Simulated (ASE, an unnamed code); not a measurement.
**Relaxing AlP(110)/C(100) interface (210 atoms)**

Aim: bring AlP(110)/C(100) interface (210 atoms) to a nearby minimum of the energy and see what moves.

Calculated with the unnamed code; Kohn-Sham DFT, revPBE, PAW (set soft_2), plane waves.

## 1. Starting point

The cell holds 210 atoms: 24 Al, 24 P and 162 C. Its edges and angles: a = 12.836 Å, b = 13.482 Å, c = 22.293 Å, α = 90.0°, β = 90.0°, γ = 100.3°. It derives from AlP and C. Zinc-blende AlP(110), 3 repeat layers, 8 surface cells, strained +0.19 and +0.75 %; diamond-structure C(100), 3 layers, 27 cells, -0.19 and -0.74 %; outer planes 1.97 Å apart, 12 Å of vacuum above; not relaxed, displaced by a Gaussian of 0.02 Å. Regions: AlP, 48 atoms (24 Al and 24 P); C, 162 atoms (162 C). Vacuum lies along c.

Before any run, some limits are plain. The host structure and its lattice constant were typed by rule, without a check against the phase diagram. The main run has no spin polarisation, so any moments at edges, vacancies or dangling bonds can't form in it. Only the Γ point is sampled, in a cell whose shortest periodic width is 13 Å.

## 2. Single point at the start

A single point comes first, to see the forces before anything moves.

Contents of input.yaml:

```yaml
crystal:
  lattice:
    - [12.8364, 0.0, 0.0]
    - [-2.40095, 13.26659, 0.0]
    - [0.0, 0.0, 22.29349]
  atoms:
    - { symbol: Al, position: [0.00088, 5.0e-05, 0.26899] }
    - { symbol: P, position: [0.06172, 0.34261, 0.2703] }
    - { symbol: Al, position: [0.99935, 0.25206, 0.35543] }
    - { symbol: P, position: [0.05993, 0.09299, 0.35522] }
    - { symbol: Al, position: [0.00017, 0.00144, 0.44243] }
    - { symbol: P, position: [0.06417, 0.34734, 0.44096] }
    - { symbol: Al, position: [0.00113, 0.50095, 0.26793] }
    - { symbol: P, position: [0.06494, 0.84303, 0.26851] }
    - { symbol: Al, position: [0.00153, 0.75274, 0.35564] }
    - { symbol: P, position: [0.06352, 0.59684, 0.35393] }
    - { symbol: Al, position: [0.00301, 0.49945, 0.44259] }
    - { symbol: P, position: [0.06182, 0.84379, 0.44158] }
    - { symbol: Al, position: [0.24982, 0.37589, 0.26794] }
    - { symbol: P, position: [0.3132, 0.71917, 0.26942] }
    - { symbol: Al, position: [0.25281, 0.62376, 0.3554] }
    - { symbol: P, position: [0.31407, 0.47163, 0.35696] }
    - { symbol: Al, position: [0.2527, 0.37554, 0.44133] }
    - { symbol: P, position: [0.31426, 0.71774, 0.44137] }
    - { symbol: Al, position: [0.24944, 0.87685, 0.26857] }
    - { symbol: P, position: [0.31172, 0.21711, 0.26836] }
    - { symbol: Al, position: [0.25, 0.12511, 0.35476] }
    - { symbol: P, position: [0.31136, 0.96908, 0.35649] }
    - { symbol: Al, position: [0.25204, 0.87626, 0.44277] }
    - { symbol: P, position: [0.31545, 0.22158, 0.44324] }
    - { symbol: Al, position: [0.50502, 0.25345, 0.26811] }
    - { symbol: P, position: [0.56193, 0.59416, 0.26819] }
    - { symbol: Al, position: [0.50072, 0.50082, 0.35617] }
    - { symbol: P, position: [0.56372, 0.34576, 0.35692] }
    - { symbol: Al, position: [0.50095, 0.25222, 0.44075] }
    - { symbol: P, position: [0.56306, 0.59459, 0.44083] }
    - { symbol: Al, position: [0.49908, 0.75114, 0.27001] }
    - { symbol: P, position: [0.56251, 0.09289, 0.26845] }
    [... 172 atom lines left out ...]
    - { symbol: C, position: [0.15674, 0.26552, 0.52902] }
    - { symbol: C, position: [0.98922, 0.10159, 0.57052] }
    - { symbol: C, position: [0.0276, 0.19145, 0.61151] }
    - { symbol: C, position: [0.11843, 0.17003, 0.65144] }
    - { symbol: C, position: [0.08295, 0.07975, 0.69043] }
    - { symbol: C, position: [0.06575, 0.282, 0.73017] }
kpoints:
  mp_grid: { grid: [1, 1, 1] }
hamiltonian:
  xc: revpbe
scf:
  occupations: { method: fermi_dirac, width: 0.05 }
output:
  forces: true
  populations: true
  dos:
    method: { smearing: { sigma: 0.15 } }
    de: 0.1
    projected:
      site_lists:
        Al: [Al]
        C: [C]
        P: [P]
        AlP: [0, 1, 2, 3, 4, 5, 6, 7, 8, 9, 10, 11, 12, 13, 14, 15, 16, 17, 18, 19, 20, 21, 22, 23, 24, 25, 26, 27, 28, 29, 30, 31, 32, 33, 34, 35, 36, 37, 38, 39, 40, 41, 42, 43, 44, 45, 46, 47]
  eigenvalues: true
```

Launch:

```bash
$ dft run input.yaml --threads 4 --pin off --max-ram 8192MiB --backend cpu --events-out ev --progress --plain --runs-dir out
```

Numbers of over 12 decimals in the logs are rounded to 6 here.

What it wrote:

```text
Engine: dft, x86_64-unknown-linux-gnu
Pseudopotentials: kind: paw
Pseudopotential: Al, paw, valence charge 3, recommended cutoff 420 eV (normal), Al.paw
Pseudopotential: P, paw, valence charge 5, recommended cutoff 420 eV (normal), P.paw
Pseudopotential: C, paw, valence charge 4, recommended cutoff 420 eV (normal), C.paw
[... 5 lines on functional and potentials left out ...]
Crystal: 210 atoms, lattice volume = 3796.476 Å³
Basis set: ecut = 420 eV, 74269 PW (Γ), exchange–correlation on 180×192×300 points (8 copies of the dense FFT grid, shifted against one another)
Bands: 630, of which v1, the nominal top of the filled ones, is band 420 counted from 1 (419 counted from 0)
Symmetry: 1 space group operations
Space group: P1 (ITA 1), of the structure as read, at distance tolerance 1.6e-4 Å
k-points: 1
[... 10 lines on functional and potentials left out ...]
Initial density: superposition of atomic densities (neutral atoms: chi_scale 0, normalization atom), corrected by the library's trained network
Initial wavefunctions: pseudopotential atomic-orbital guess
Functional: x = revpbe(κ = 1.245, μ = 0.219515), c = pbe(β = 0.066725)
SCF iter   1: F=—  HF=-71778.110903 eV  |F-HF|=—  |Δ(HF+E_count)|=         —  Δρ=2.30e-2  dr2=3.19e2  ethr=1.77e-3  ⟨swp⟩=7.0  Hψ=3266  notcnv=0  defer=155
preconditioner: auto → LDOS  [metal: Δε(μ)=0.017 eV  Ē_g=12.358 eV  σ=0.050 eV  W_gap=0.08  n_scr=618 (ndim 8)  ℏωp=17.5 eV  f_vac=0.396  D(μ)=69.72/eV (n_scr^D=384)  β→1.0]
SCF iter   2: F=—  HF=-71770.826335 eV  |F-HF|=—  |Δ(HF+E_count)|=    7.28e0  Δρ=7.36e-3  dr2=8.43e0  ethr=1.77e-3  ⟨swp⟩=3.0  Hψ=1042  notcnv=0  defer=178
SCF iter   3: F=—  HF=-71770.520673 eV  |F-HF|=—  |Δ(HF+E_count)|=   3.06e-1  Δρ=3.99e-3  dr2=1.69e0  ethr=1.00e-3  ⟨swp⟩=2.0  Hψ=770  notcnv=0  defer=178
SCF iter   4: F=—  HF=-71770.290113 eV  |F-HF|=—  |Δ(HF+E_count)|=   2.31e-1  Δρ=1.54e-3  dr2=3.05e-1  ethr=2.01e-4  ⟨swp⟩=3.0  Hψ=1057  notcnv=0  defer=173
SCF iter   5: F=—  HF=-71770.247057 eV  |F-HF|=—  |Δ(HF+E_count)|=   4.31e-2  Δρ=7.22e-4  dr2=7.50e-2  ethr=3.63e-5  ⟨swp⟩=3.0  Hψ=896  notcnv=0  defer=173
SCF iter   6: F=—  HF=-71770.240185 eV  |F-HF|=—  |Δ(HF+E_count)|=   6.87e-3  Δρ=3.50e-4  dr2=1.17e-2  ethr=8.93e-6  ⟨swp⟩=3.0  Hψ=895  notcnv=0  defer=173
SCF iter   7: F=—  HF=-71770.239546 eV  |F-HF|=—  |Δ(HF+E_count)|=   6.39e-4  Δρ=1.44e-4  dr2=1.84e-3  ethr=1.39e-6  ⟨swp⟩=2.0  Hψ=639  notcnv=0  defer=173
SCF iter   8: F=—  HF=-71770.239647 eV  |F-HF|=—  |Δ(HF+E_count)|=   1.01e-4  Δρ=6.88e-5  dr2=4.08e-4  ethr=2.19e-7  ⟨swp⟩=2.0  Hψ=880  notcnv=0  defer=173
SCF iter   9: F=—  HF=-71770.239679 eV  |F-HF|=—  |Δ(HF+E_count)|=   3.12e-5  Δρ=3.55e-5  dr2=1.16e-4  ethr=4.85e-8  ⟨swp⟩=3.0  Hψ=753  notcnv=0  defer=173
SCF iter  10: F=—  HF=-71770.239671 eV  |F-HF|=—  |Δ(HF+E_count)|=   7.91e-6  Δρ=1.77e-5  dr2=2.43e-5  ethr=1.39e-8  ⟨swp⟩=2.0  Hψ=655  notcnv=0  defer=173
SCF iter  11: F=—  HF=-71770.238417 eV  |F-HF|=—  |Δ(HF+E_count)|=   1.25e-3  Δρ=9.64e-6  dr2=6.70e-6  ethr=2.89e-9  ⟨swp⟩=3.0  Hψ=972  notcnv=0  defer=173
SCF iter  12: F=—  HF=-71770.238419 eV  |F-HF|=—  |Δ(HF+E_count)|=   2.15e-6  Δρ=5.17e-6  dr2=1.94e-6  ethr=7.97e-10  ⟨swp⟩=2.0  Hψ=857  notcnv=0  defer=173
SCF iter  13: F=—  HF=-71770.238420 eV  |F-HF|=—  |Δ(HF+E_count)|=   3.08e-7  Δρ=2.84e-6  dr2=6.98e-7  ethr=2.31e-10  ⟨swp⟩=2.0  Hψ=857  notcnv=0  defer=173
SCF iter  14: F=—  HF=-71770.238420 eV  |F-HF|=—  |Δ(HF+E_count)|=   2.61e-7  Δρ=1.41e-6  dr2=1.89e-7  ethr=8.31e-11  ⟨swp⟩=3.0  Hψ=872  notcnv=0  defer=173
SCF iter  15: F=-71770.238420 eV  HF=-71770.238420 eV  |F-HF|=7.38e-9  |Δ(HF+E_count)|=   9.11e-8  Δρ=5.81e-7  dr2=2.72e-8  ethr=1.19e-11  ⟨swp⟩=30.0  Hψ=5623  notcnv=0
SCF 1 converged in 15 iterations: F = -71770.238420 eV  dr2 = 2.72e-8
  greatest PAW one-centre occupation: 0.795 electrons in one spin orbital (limit 2), on the P atom at site 35 (counted from 0), in its partial waves of l = 0
SCF converged after 15 iterations
Free energy (F): -71770.238420 eV
Harris-Foulkes:  -71770.238420 eV  (|F-HF|=7.38e-9)
Internal energy: -71769.877720 eV  (E = F + TS)
E sigma→0 (E₀):  -71770.058070 eV
Entropy (-TS):   -0.360700 eV (-1.718 meV/atom)
Fermi energy:    1.811622 eV
--- Per-component energies (eV) ---
  E_band       = -4631.124185
  E_kinetic    = 16558.547067
  E_local      = -459891.219168  (includes V_loc(G=0)·N_el)
  E_nonlocal   = 5306.896253
  E_hartree    = 223147.164160
  E_xc         = -10140.542486
  E_vxc        = -11687.422690  (∫ρ·V_xc dr)
  E_paw        = -41133.019705  (= ΣΔE_a)
  E_vpaw       = -1212.274471  (= ΣTr[D̂ρ^β])
  E_aug_tail   = 0.001155  (compensation charges beyond the density's cutoff)
  E_ewald      = 194385.092152
  E_core_change = -2.797147  (= ΣΔE_core)
  E_smearing   = -0.360700  (= −TS)
  E_closure    = 0.000000  (closes the sum)
  Σ components = -71770.238420   (vs F -71770.238420, Δ=0.00e0)
--- Forces (eV/Å), atoms counted from 1 ---
  atom   1  Al    -0.35809280    -1.30014988     1.35487731
  atom   2  P      0.31071005     0.99122556    -1.57800203
  atom   3  Al     0.21702390    -0.19892809     0.70131430
  atom   4  P      0.55486966     0.96292963    -0.62100645
  atom   5  Al     0.85925174     0.37804610     1.44245576
  atom   6  P     -1.28976274    -1.08595792    -0.13059050
  atom   7  Al    -0.60219291    -1.35121947     1.48024684
  atom   8  P     -0.19761172     0.68349844    -1.25547887
  atom   9  Al    -0.51413067    -0.15749657     0.15624199
  atom  10  P      0.37480426     0.44117228    -0.09268074
  atom  11  Al     0.53233911     0.08449523     0.13097762
  atom  12  P     -1.32995752     0.80150743     0.10749455
  atom  13  Al    -0.45512489    -1.27415668     1.66850768
  atom  14  P      0.01616457     0.72515675    -1.17935061
[...]
atom 209  C     -0.17041844    -0.26001245     3.15859748
  atom 210  C     -1.05089536     0.02106780    -1.82553884
  max |Σ_I F_I| component: 3.15e-5 eV/Å
--- Band table (eV) ---
  k-point 0: bands = ["-18.8903", "-18.2600", "-18.2449", "-18.1788", [... 614 levels ...], "9.4465", "9.4655", "9.4914", "9.5078", "9.5323", "9.5507", "9.5549", "9.5910", "9.6178", "9.6424", "9.6575", "9.6808"]
--- Löwdin populations: 210 sites ---
  site symbol       q [e]
     0     Al      2.4333
     1      P      5.4199
     2     Al      2.6192
[...]
209      C      3.9988
  spilling = 0.007011 (of n_electrons = 840.000000)
```

The job ended after 66 s (4 threads of Intel Xeon 6975P-C (Granite Rapids), shared host; peak memory 5.6 GiB; 4.3 min of CPU time).

In the SCF lines HF is the Harris–Foulkes energy and dr2 the Hartree energy of the density residual, in eV; the loop may stop once dr2 is under the threshold and the program's other checks hold. Hψ counts applications of the Hamiltonian.

Read from the output:

| Quantity | Value |
| --- | --- |
| free energy | -71770.2384 eV |
| free energy per atom | -341.7630 eV/atom |
| SCF cycles | 15 |
| r.m.s. force component | 1.214 eV/Å |
| longest force | 4.611 eV/Å |
| Fermi energy | 1.812 eV |
| levels partly filled by over 2 per cent | 8 |
| spilling of the projection | 0.007011 |

The r.m.s. force component of 1.2 eV/Å sets the starting point.

Neighbours are counted within 1.85 Å (C-C), 2.62 Å (C-Al), 2.23 Å (C-P), 2.83 Å (Al-P).

Length of the force by element and coordination:

| element | coordination | atoms | mean length of the force (eV/Å) | spread | least | most |
| --- | --- | --- | --- | --- | --- | --- |
| Al | all | 24 | 1.48 | 0.746 | 0.260 | 2.61 |
| Al | 3 | 8 | 2.04 | 0.103 | 1.90 | 2.21 |
| Al | 4 | 14 | 1.07 | 0.709 | 0.260 | 2.56 |
| Al | 5 | 2 | 2.16 | 0.442 | 1.72 | 2.61 |
| C | all | 162 | 2.04 | 0.868 | 0.297 | 4.61 |
| C | 2 | 40 | 2.02 | 0.444 | 0.943 | 2.74 |
| C | 3 | 14 | 1.59 | 0.787 | 0.297 | 3.01 |
| C | 4 | 108 | 2.11 | 0.973 | 0.330 | 4.61 |
| P | all | 24 | 1.57 | 0.570 | 0.586 | 3.19 |
| P | 3 | 12 | 1.64 | 0.404 | 1.23 | 2.87 |
| P | 4 | 12 | 1.50 | 0.691 | 0.586 | 3.19 |

[end of part 1 of 3]

[Logs are printed without paths, hosts, clocks, repeated set-up lines and the standing remarks that a program may print on its own settings, such as how far it seeks lower states.]

[Hosts, paths, dates, database ids (printed as entryN), source tags and the programs' standing remarks are cut or masked in the printed files.]
